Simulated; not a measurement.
CH/CF (heterobilayer), computed twice by G0W0.

The cell holds 8 atoms: 4 C, 2 H and 2 F. Its edges and angles: a = 2.566 Å, b = 2.566 Å, c = 39.900 Å, α = 90.0°, β = 90.0°, γ = 120.0°. Regions: layer 1 (CH), 4 atoms (2 C and 2 H); layer 2 (CF), 4 atoms (2 C and 2 F). Vacuum lies along c.

```xyz
8
Lattice="2.5664 0.0000 0.0000 -1.2832 2.2226 0.0000 0.0000 0.0000 39.9000" Properties=species:S:1:pos:R:3
C     0.0000    1.4817   17.3436
C     1.2832    0.7409   16.8883
H     0.0000    1.4817   18.4510
H     1.2832    0.7409   15.7796
C     0.0000    1.4817   22.7477
C     1.2832    0.7409   22.2546
F     0.0000    1.4817   24.1204
F     1.2832    0.7409   20.8815
```

The structure was relaxed with PBE-D3(BJ). The runs that relaxed it are not among those shown.

The first (start PBE, 6×6×1 mesh, 210 empty bands, screening to 55 eV, PAW set soft_1 files; 8 threads of Arm Neoverse V1, shared host) gave, on its mesh: starting gap 0.29 eV, G0W0 gap 2.95 eV, mean of 1 + 4πα/V (set by the cell height) 1.46, 24 s.

Question: The second changes empty bands from 210 to 84 and screening cutoff (eV) from 55.0 to 30. What does it give?

It gave: starting gap 0.29 eV, G0W0 gap 2.90 eV, mean of 1 + 4πα/V (set by the cell height) 1.47, 7.7 s. The G0W0 gap moves by −0.05 eV, −0.0001 eV from the start and −0.05 eV from the correction. Σc changes by +0.31 eV at the valence top and +0.26 eV at the conduction bottom, and Σx − Vxc between them by +0.00 eV.

Limits: not at the basis limit; coarse mesh for a sheet.

[Paths, hosts, dates, memory and timing lines, banners, echoed tables and standing remarks are left out of the program output.]

[Logs are printed without paths, hosts, clocks, repeated set-up lines and the standing remarks that a program may print on its own settings, such as how far it seeks lower states.]

[Runs of the session that timed out or met a known fault of the program may be left out.]

[Cells called generated may have been cut or substituted from an entry of the Crystallography Open Database or the Materials Project.]

[Hosts, paths, dates, database ids (printed as entryN), source tags and the programs' standing remarks are cut or masked in the printed files.]
